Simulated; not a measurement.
# K on Sc(0001): change of the work function

Wanted: Δφ(θ) for K/Sc(0001), starting from the fcc site.

Main program and level: unnamed code; plane-wave DFT, r2SCAN, built-in PAW.

**1. Starting point**

The cell holds 4 atoms: 4 Sc. Cell: a = 3.310 Å, b = 3.310 Å, c = 25.914 Å, α = 90.0°, β = 90.0°, γ = 60.0°. Vacuum lies along c.

**2. The clean slab**

The bare slab comes first, as the zero from which every change is counted. The two lowest layers are held at bulk places and the upper ones relax. The dipole correction removes the false field that a one-sided slab makes across the periodic vacuum, so each face gets a flat vacuum level of its own.

Contents of input.yaml:

```yaml
crystal:
  lattice:
    - [3.31, 0.0, 0.0]
    - [1.655, 2.8665440865, 0.0]
    - [0.0, 0.0, 25.91421]
  atoms:
    - { symbol: Sc, position: [0.6666666667, 0.6666666667, 0.3472998019] }
    - { symbol: Sc, position: [0.0, 0.0, 0.449099934] }
    - { symbol: Sc, position: [0.6666666667, 0.6666666667, 0.550900066] }
    - { symbol: Sc, position: [0.0, 0.0, 0.6527001981] }
kpoints:
  mp_grid: { grid: [10, 10, 1] }
hamiltonian:
  xc: r2scan
scf:
  occupations: { method: fermi_dirac, width: 0.1 }
  convergence: { dr2_threshold: 1.0e-08 }
efield:
  axis: 3
  dipole_correction: true
  ramp_position: 0.97
  ramp_width: 0.06
relax:
  f_tol: 0.02
  max_steps: 60
  constraints: [{ sites: [0, 1] }]
output:
  write_potential: true
  write_density: true
  volumetric_format: npy
```

Launch:

```bash
> dft run input.yaml --threads 8 --pin off --max-ram 12288MiB --backend cpu --events-out ev --progress --plain --runs-dir out
```

Numbers of over 12 decimals in the logs are rounded to 6 here.

The program printed:

```text
Engine: dft, aarch64-unknown-linux-gnu
Pseudopotentials: kind: paw
Pseudopotential: Sc, paw, valence charge 11, recommended cutoff 500 eV (meta_gga), Sc.paw
Functional definition: r2SCAN
  parameter k0 = 0.174
  parameter k1 = 0.065
  parameter a1 = 4.9479
  exchange = r2scan_x(k0 = k0, k1 = k1, a1 = a1)
  correlation = r2scan_c
Crystal: 4 atoms, lattice volume = 245.881 Å³
Basis set: ecut = 500 eV, 6167 PW (Γ), exchange–correlation on 100×100×768 points (64 copies of the dense FFT grid, shifted against one another)
Bands: 27, of which v1, the nominal top of the filled ones, is band 22 counted from 1 (21 counted from 0)
Symmetry: 6 space group operations
k-points: 14 of 100 (time reversal used)
Non-local potential: Sc, projectors of the file, l = 0: 3, l = 1: 2, l = 2: 3, l = 3: 1
PAW form: soft (Blöchl's): semilocal exchange-correlation on the pseudo side does not see the compensation charge
PAW frozen core: Sc, regenerated for the run's functional (the file was generated under x = pbe(κ = 0.804, μ = 0.219515), c = pbe(β = 0.066725))
PAW one-centre angular grid: Sc, 590 points (default); XC on 160 Gauss nodes
Initial density: superposition of atomic densities (neutral atoms: chi_scale 0, normalization atom), corrected by the library's trained network
Initial wavefunctions: pseudopotential atomic-orbital guess
Functional: x = r2scan, c = r2scan; τ floored in thin density (d = 2e-4 eV/Å³)
SCF iter   1: F=—  HF=-8560.755245 eV  |F-HF|=—  |Δ(HF+E_count)|=         —  Δρ=7.80e-3  dr2=3.22e-1  dr2_τ=1.13e-2  ethr=1.77e-3  p=-0.000 e·Å  D=-6.39e-14 V/Å  ΔV_dip=0.00 eV  dr2_dipole=1.17e-6  V_vac-E_F(+/−)=3.39/3.39 eV  ⟨swp⟩=6.8  Hψ=3518  notcnv=0
efield: sawtooth ramp at fractional position 0.9700 (set: `efield.ramp_position`, or a place that a band, a saddle search or an elastic batch's reference lends), width 0.0600; the density the first Hamiltonian is built on has a dipole p = -0.000 e·Å; the dipole correction subtracts the counter field D = -6.39e-14 V/Å, which shifts the + side's vacuum level by +0.00 eV against the − side's; the planar-averaged density in the ramp window peaks in size at 2.3e-5 e/Å³
automatic band count: the SCF goes on with 32 bands, as 27 were too few: the levels above may hold too much charge
preconditioner: auto → LDOS  [metal: Δε(μ)=0.040 eV  Ē_g=2.774 eV  σ=0.100 eV  W_gap=0.10  n_scr=16 (ndim 8)  ℏωp=8.2 eV  f_vac=0.518  D(μ)=8.68/eV (n_scr^D=86)  β→1.0]
SCF iter   2: F=—  HF=-8560.783853 eV  |F-HF|=—  |Δ(HF+E_count)|=   2.86e-2  Δρ=3.97e-3  dr2=2.85e-2  dr2_τ=4.79e-3  ethr=7.31e-4  p=0.000 e·Å  D=2.25e-5 V/Å  ΔV_dip=-0.00 eV  dr2_dipole=1.89e-6  V_vac-E_F(+/−)=3.60/3.60 eV  ⟨swp⟩=3.0  Hψ=938  notcnv=0
SCF iter   3: F=—  HF=-8560.782595 eV  |F-HF|=—  |Δ(HF+E_count)|=   1.26e-3  Δρ=1.25e-3  dr2=8.98e-3  dr2_τ=1.80e-4  ethr=6.47e-5  p=0.000 e·Å  D=1.92e-5 V/Å  ΔV_dip=-0.00 eV  dr2_dipole=2.92e-8  V_vac-E_F(+/−)=3.60/3.60 eV  ⟨swp⟩=2.1  Hψ=897  notcnv=0
SCF iter   4: F=—  HF=-8560.781688 eV  |F-HF|=—  |Δ(HF+E_count)|=   9.07e-4  Δρ=3.90e-4  dr2=7.88e-4  dr2_τ=8.18e-6  ethr=2.04e-5  p=0.000 e·Å  D=1.17e-5 V/Å  ΔV_dip=-0.00 eV  dr2_dipole=3.03e-9  V_vac-E_F(+/−)=3.66/3.66 eV  ⟨swp⟩=2.0  Hψ=504  notcnv=0
SCF iter   5: F=—  HF=-8560.781745 eV  |F-HF|=—  |Δ(HF+E_count)|=   5.73e-5  Δρ=1.22e-4  dr2=1.76e-4  dr2_τ=2.54e-6  ethr=1.79e-6  p=0.000 e·Å  D=6.38e-6 V/Å  ΔV_dip=-0.00 eV  dr2_dipole=7.29e-11  V_vac-E_F(+/−)=3.70/3.70 eV  ⟨swp⟩=3.0  Hψ=846  notcnv=0
SCF iter   6: F=—  HF=-8560.781784 eV  |F-HF|=—  |Δ(HF+E_count)|=   3.90e-5  Δρ=4.74e-5  dr2=1.82e-5  dr2_τ=3.88e-7  ethr=3.99e-7  p=0.000 e·Å  D=3.70e-6 V/Å  ΔV_dip=-0.00 eV  dr2_dipole=6.40e-13  V_vac-E_F(+/−)=3.72/3.72 eV  ⟨swp⟩=2.0  Hψ=509  notcnv=0
SCF iter   7: F=—  HF=-8560.781800 eV  |F-HF|=—  |Δ(HF+E_count)|=   1.61e-5  Δρ=3.06e-5  dr2=2.96e-6  dr2_τ=1.11e-7  ethr=4.13e-8  p=0.000 e·Å  D=9.63e-8 V/Å  ΔV_dip=-0.00 eV  dr2_dipole=1.56e-10  V_vac-E_F(+/−)=3.74/3.74 eV  ⟨swp⟩=2.3  Hψ=715  notcnv=0
SCF iter   8: F=—  HF=-8560.781919 eV  |F-HF|=—  |Δ(HF+E_count)|=   1.18e-4  Δρ=9.55e-6  dr2=4.65e-7  dr2_τ=1.22e-8  ethr=6.72e-9  p=0.000 e·Å  D=2.21e-7 V/Å  ΔV_dip=-0.00 eV  dr2_dipole=5.37e-14  V_vac-E_F(+/−)=3.74/3.74 eV  ⟨swp⟩=2.0  Hψ=712  notcnv=0
SCF iter   9: F=—  HF=-8560.781919 eV  |F-HF|=—  |Δ(HF+E_count)|=   1.47e-7  Δρ=2.41e-6  dr2=2.11e-8  dr2_τ=5.48e-10  ethr=1.06e-9  p=-0.000 e·Å  D=-1.08e-8 V/Å  ΔV_dip=0.00 eV  dr2_dipole=6.61e-13  V_vac-E_F(+/−)=3.74/3.74 eV  ⟨swp⟩=2.3  Hψ=633  notcnv=0
SCF iter  10: F=-8560.781919 eV  HF=-8560.781919 eV  |F-HF|=1.27e-9  |Δ(HF+E_count)|=   5.48e-9  Δρ=5.79e-7  dr2=3.86e-9  dr2_τ=2.47e-11  ethr=2.27e-11  p=-0.000 e·Å  D=-5.23e-8 V/Å  ΔV_dip=0.00 eV  dr2_dipole=1.36e-13  V_vac-E_F(+/−)=3.74/3.74 eV  ⟨swp⟩=8.4  Hψ=2465  notcnv=0
SCF 1 converged in 10 iterations: F = -8560.781919 eV  dr2 = 3.86e-9
  greatest PAW one-centre occupation: 0.998 electrons in one spin orbital (limit 2), on the Sc atom at site 2 (counted from 0), in its partial waves of l = 0
relax step   1: F+E_penalty+E_count = -8560.78191877 eV  Δ(F+E_penalty+E_count) = +0.000e0 eV  max|allowed force component| = 2.055e-1 eV/Å  Δτ_max = 0.0000 Å  (10 SCF iters, accepted)
Bands: 32, of which v1, the nominal top of the filled ones, is band 22 counted from 1 (21 counted from 0)
Initial density: handed on by an earlier stage of this run
Initial wavefunctions: those handed on with the density
[...]
efield: sawtooth ramp at fractional position 0.9700 (set: `efield.ramp_position`, or a place that a band, a saddle search or an elastic batch's reference lends), width 0.0600; the density the first Hamiltonian is built on has a dipole p = -0.000 e·Å; the dipole correction subtracts the counter field D = -4.82e-8 V/Å, which shifts the + side's vacuum level by +0.00 eV against the − side's; the planar-averaged density in the ramp window peaks in size at 2.9e-7 e/Å³
eigensolver tolerance schedule calibrated: the retry pair's looser diagonalisation under-reported the residual by θ = 0.16 (0.31/decade); ethr = c·dr2/N_el runs at the constant in force after the calibration composes with the one it found (an armed cap, an earlier calibration), c = 1.1e-2
preconditioner: auto → LDOS  [metal: Δε(μ)=0.024 eV  Ē_g=2.706 eV  σ=0.100 eV  W_gap=0.06  n_scr=16 (ndim 8)  ℏωp=8.2 eV  f_vac=0.520  D(μ)=8.67/eV (n_scr^D=86)  β→1.0]
[...]
SCF iter   5: F=—  HF=-8560.792121 eV  |F-HF|=—  |Δ(HF+E_count)|=   4.38e-5  Δρ=1.15e-4  dr2=1.23e-4  dr2_τ=6.64e-7  ethr=2.71e-7  p=0.004 e·Å  D=2.93e-3 V/Å  ΔV_dip=-0.08 eV  dr2_dipole=1.91e-5  V_vac-E_F(+/−)=3.67/3.75 eV  ⟨swp⟩=2.0  Hψ=686  notcnv=0
SCF iter   6: F=—  HF=-8560.792132 eV  |F-HF|=—  |Δ(HF+E_count)|=   1.07e-5  Δρ=4.94e-5  dr2=1.65e-5  dr2_τ=4.06e-7  ethr=2.94e-8  p=0.004 e·Å  D=2.84e-3 V/Å  ΔV_dip=-0.07 eV  dr2_dipole=8.54e-7  V_vac-E_F(+/−)=3.67/3.75 eV  ⟨swp⟩=2.0  Hψ=688  notcnv=0
SCF iter   7: F=—  HF=-8560.792254 eV  |F-HF|=—  |Δ(HF+E_count)|=   1.22e-4  Δρ=1.12e-5  dr2=1.00e-6  dr2_τ=1.43e-8  ethr=3.96e-9  p=0.004 e·Å  D=2.78e-3 V/Å  ΔV_dip=-0.07 eV  dr2_dipole=1.51e-7  V_vac-E_F(+/−)=3.68/3.75 eV  ⟨swp⟩=2.1  Hψ=762  notcnv=0
SCF iter   8: F=—  HF=-8560.792254 eV  |F-HF|=—  |Δ(HF+E_count)|=   2.61e-7  Δρ=4.82e-6  dr2=4.08e-7  dr2_τ=3.09e-9  ethr=2.41e-10  p=0.004 e·Å  D=2.73e-3 V/Å  ΔV_dip=-0.07 eV  dr2_dipole=1.95e-7  V_vac-E_F(+/−)=3.68/3.75 eV  ⟨swp⟩=3.0  Hψ=840  notcnv=0
SCF iter   9: F=—  HF=-8560.792254 eV  |F-HF|=—  |Δ(HF+E_count)|=   3.92e-8  Δρ=1.75e-6  dr2=5.03e-8  dr2_τ=3.20e-10  ethr=9.76e-11  p=0.004 e·Å  D=2.71e-3 V/Å  ΔV_dip=-0.07 eV  dr2_dipole=1.22e-8  V_vac-E_F(+/−)=3.68/3.75 eV  ⟨swp⟩=2.3  Hψ=720  notcnv=0
SCF iter  10: F=—  HF=-8560.792254 eV  |F-HF|=—  |Δ(HF+E_count)|=   1.37e-8  Δρ=1.02e-6  dr2=1.06e-8  dr2_τ=1.30e-10  ethr=2.40e-12  p=0.004 e·Å  D=2.70e-3 V/Å  ΔV_dip=-0.07 eV  dr2_dipole=1.68e-9  V_vac-E_F(+/−)=3.68/3.75 eV  ⟨swp⟩=8.6  Hψ=2492  notcnv=0
SCF iter  11: F=-8560.792254 eV  HF=-8560.792254 eV  |F-HF|=5.73e-10  |Δ(HF+E_count)|=   1.16e-9  Δρ=3.05e-7  dr2=9.31e-10  dr2_τ=9.77e-12  ethr=2.40e-12  p=0.004 e·Å  D=2.70e-3 V/Å  ΔV_dip=-0.07 eV  dr2_dipole=2.66e-12  V_vac-E_F(+/−)=3.68/3.75 eV  ⟨swp⟩=7.9  Hψ=2258  notcnv=0
SCF 2 converged in 11 iterations: F = -8560.792254 eV  dr2 = 9.31e-10
  greatest PAW one-centre occupation: 0.998 electrons in one spin orbital (limit 2), on the Sc atom at site 1 (counted from 0), in its partial waves of l = 0
relax step   2: F+E_penalty+E_count = -8560.79225439 eV  Δ(F+E_penalty+E_count) = -1.034e-2 eV  max|allowed force component| = 1.111e-2 eV/Å  Δτ_max = 0.0858 Å  (11 SCF iters, accepted)
NSCF: frozen V_eff on 14 k-points
the band table was solved once a step of the walk had ended and its energy, with any forces and stress, was formed, with the checks that follow a solve (2103 applications of the Hamiltonian). They found nothing against the state; the energy, forces and stress were not computed again (output.eigenvalues in the input reference)
iter 1 solved again at ethr=2.11e-12 eV; its pass at ethr=3.10e-3 eV (dr2=9.27e-10 eV) is discarded
SCF iter   1: F=—  HF=-8560.792254 eV  |F-HF|=—  |Δ(HF+E_count)|=         —  Δρ=3.05e-7  dr2=9.31e-10  dr2_τ=9.77e-12  ethr=2.11e-12  p=0.004 e·Å  D=2.70e-3 V/Å  ΔV_dip=-0.07 eV  dr2_dipole=2.66e-12  V_vac-E_F(+/−)=3.68/3.75 eV  ⟨swp⟩=1.9  Hψ=2212  notcnv=0
efield: sawtooth ramp at fractional position 0.9700 (kept from the solve that this one continues, or follows in the run), width 0.0600; the density the first Hamiltonian is built on has a dipole p = 0.004 e·Å; the dipole correction subtracts the counter field D = 2.70e-3 V/Å, which shifts the + side's vacuum level by -0.07 eV against the − side's; the planar-averaged density in the ramp window peaks in size at 2.8e-7 e/Å³
preconditioner: auto → LDOS  [metal: Δε(μ)=0.039 eV  Ē_g=2.703 eV  σ=0.100 eV  W_gap=0.10  n_scr=16 (ndim 8)  ℏωp=8.2 eV  f_vac=0.519  D(μ)=9.35/eV (n_scr^D=86)  β→1.0]
SCF iter   2: F=-8560.792254 eV  HF=-8560.792254 eV  |F-HF|=5.46e-11  |Δ(HF+E_count)|=  6.71e-10  Δρ=1.95e-7  dr2=4.60e-10  dr2_τ=1.83e-12  ethr=2.11e-12  p=0.004 e·Å  D=2.70e-3 V/Å  ΔV_dip=-0.07 eV  dr2_dipole=2.34e-11  V_vac-E_F(+/−)=3.68/3.75 eV  ⟨swp⟩=7.0  Hψ=2039  notcnv=0
SCF 3 converged in 2 iterations: F = -8560.792254 eV  dr2 = 4.60e-10
NSCF: frozen V_eff on 14 k-points
the band table was solved once a step of the walk had ended and its energy, with any forces and stress, was formed, with the checks that follow a solve (2042 applications of the Hamiltonian). They found nothing against the state; the energy, forces and stress were not computed again (output.eigenvalues in the input reference)
WARN: The output density's exchange-correlation potential varies sharply where the density is thin. Do not read a vacuum level from v_tot or v_xc, or from such a field of the output density. On a cell that repeats whose density bears no net charge and no dipole along the vacuum's axis use v_es (v_loc + v_h of the components); under efield.dipole_correction with no amplitude use v_es + v_field, which holds any externa [...]
SCF converged after 2 iterations
Free energy (F): -8560.792254 eV
Harris-Foulkes:  -8560.792254 eV  (|F-HF|=5.46e-11)
Internal energy: -8560.491187 eV  (E = F + TS)
E sigma→0 (E₀):  -8560.641721 eV
Entropy (-TS):   -0.301067 eV (-75.267 meV/atom)
Fermi energy:    1.677597 eV
Dipole field:    D = 0.002702 V/Å  (p = 0.003672 e·Å, saw-weighted, corrected)
Work function:   Φ+ = 3.6779 eV   Φ− = 3.7479 eV
Levels:          The Fermi level and band energies are counted from a zero that moves with the ramp; work functions are not
--- Per-component energies (eV) ---
  E_band       = -1060.990235
  E_kinetic    = 1037.289506
  E_local      = -32609.422838  (includes V_loc(G=0)·N_el)
  E_nonlocal   = 328.496870
  E_hartree    = 15596.296495
  E_xc         = -397.213555
  E_vxc        = -561.765421  (∫ρ·V_xc dr)
  E_paw        = -3855.857938  (= ΣΔE_a)
  E_vpaw       = -485.599951  (= ΣTr[D̂ρ^β])
  E_aug_tail   = 0.000020  (compensation charges beyond the density's cutoff)
  E_vtau       = 37.414573  (kinetic-family band-sum trace: ∫τ·v_τ [+ j·A + Jᵃ·Aᵃ] dr)
  E_efield     = 0.000005  (sawtooth field / dipole correction)
  E_vefield    = 0.002092  (∫n·V_field dr)
  E_ewald      = 11340.874216
  E_core_change = -0.953968  (= ΣΔE_core)
  E_smearing   = -0.301067  (= −TS)
  E_closure    = 0.000000  (closes the sum)
  Σ components = -8560.792254   (vs F -8560.792254, Δ=0.00e0)
--- Forces (eV/Å), atoms counted from 1 ---
  atom   1  Sc     0.00000000    -0.00000000     0.18910076
  atom   2  Sc    -0.00000000     0.00000000    -0.17359845
  atom   3  Sc    -0.00000000    -0.00000000    -0.01111241
  atom   4  Sc    -0.00000000     0.00000000    -0.00431986
  max |Σ_I F_I| component: 7.00e-5 eV/Å
--- Band table (eV; the first three rows and the last of 14) ---
  k-point 0: bands = [... 18 lower, -1.6882, -0.5280, 1.7232, 1.7403, 2.1811, 2.8306, 3.2042, 3.2042, ... 6 higher]
  k-point 1: bands = [... 18 lower, -1.4803, -0.3328, 1.7167, 1.7692, 2.1273, 2.8045, 3.0103, 3.0146, ... 6 higher]
  k-point 2: bands = [... 18 lower, -0.9068, 0.1831, 1.5865, 1.7559, 2.0654, 2.5100, 2.5614, 2.8419, ... 6 higher]
  k-point 13: bands = [... 18 lower, 1.0718, 1.2333, 1.2620, 1.4879, 1.6801, 2.0487, 2.1409, 2.3113, ... 6 higher]
--- Relaxed structure (2 steps of the walk, 2 accepted, 0 SCFs on fresh bases) ---
  F+E_penalty+E_count = -8560.79225439 eV   max|allowed force component| = 1.111e-2 eV/Å
  atoms:
    - { symbol: Sc, position: [0.666667, 0.666667, 0.3472998019] }
    - { symbol: Sc, position: [0.0, 0.0, 0.449099934] }
    - { symbol: Sc, position: [0.666667, 0.666667, 0.551509] }
    - { symbol: Sc, position: [-2.770260891760341e-18, -1.1081043567041367e-18, 0.649388] }
```

Elapsed: 9.4 s, on 8 threads of Arm Neoverse V2, shared host; peak memory 1.1 GiB.

Relaxation path:

| step | energy less that of the first step (eV) | largest force component (eV/Å) |
| --- | --- | --- |
| 1 | 0.0000 | 0.2055 |
| 2 | -0.0103 | 0.0111 |

The run keeps the 6 symmetry operations that it works with, so distortions that break them were not tested.

The atoms that moved most (Å):

| atom | dx | dy | dz | length |
| --- | --- | --- | --- | --- |
| Sc4 | 0.000 | 0.000 | -0.086 | 0.086 |
| Sc3 | 0.000 | 0.000 | 0.016 | 0.016 |

The relaxed structure:

```xyz
4
Lattice="3.3100 0.0000 0.0000 1.6550 2.8665 0.0000 0.0000 0.0000 25.9142" Properties=species:S:1:pos:R:3
Sc    3.3100    1.9110    9.0000
Sc    0.0000    0.0000   11.6381
Sc    3.3100    1.9110   14.2919
Sc    0.0000    0.0000   16.8284
```

This step gave:

* energy at zero smearing: -8560.6417 eV
* work function, upper face: 3.678 eV
* work function, lower face: 3.748 eV
* dipole along the normal: 0.003672 e·Å
* step between the vacuum levels: -0.07002 eV

Running mean over 2.638 Å of the planar mean; the ramp of the sawtooth is left out. Electron's electrostatic potential energy less the Fermi level against z:

| z (Å) | electron's electrostatic potential energy less the Fermi level (eV) |
| --- | --- |
| 4 | 3.74 |
| 5 | 3.71 |
| 6 | 3.47 |
| 7 | 1.92 |
| 8 | -3.53 |
| 9 | -5.62 |
| 10 | -5.28 |
| 11 | -5.18 |
| 12 | -5.21 |
| 13 | -5.15 |
| 14 | -5.18 |
| 15 | -5.47 |
| 16 | -5.72 |
| 17 | -5.61 |
| 18 | -2.60 |
| 19 | 2.34 |
| 20 | 3.48 |
| 21 | 3.65 |
| 22 | 3.67 |

The relaxation took 2 steps and lowered the energy by 0.010 eV; the largest force on the free atoms ends at 0.011 eV/Å.

The work function of the upper face is 3.68 eV.

(Continued in part 2 of 5.)

[Logs are printed without paths, hosts, clocks, repeated set-up lines and the standing remarks that a program may print on its own settings, such as how far it seeks lower states.]

[Hosts, paths, dates, database ids (printed as entryN), source tags and the programs' standing remarks are cut or masked in the printed files.]

[Maps of the electrostatic potential energy from the program leave out the sawtooth potential of an applied field or a dipole correction, so their vacuum need not be flat; planar profiles and work functions include it.]
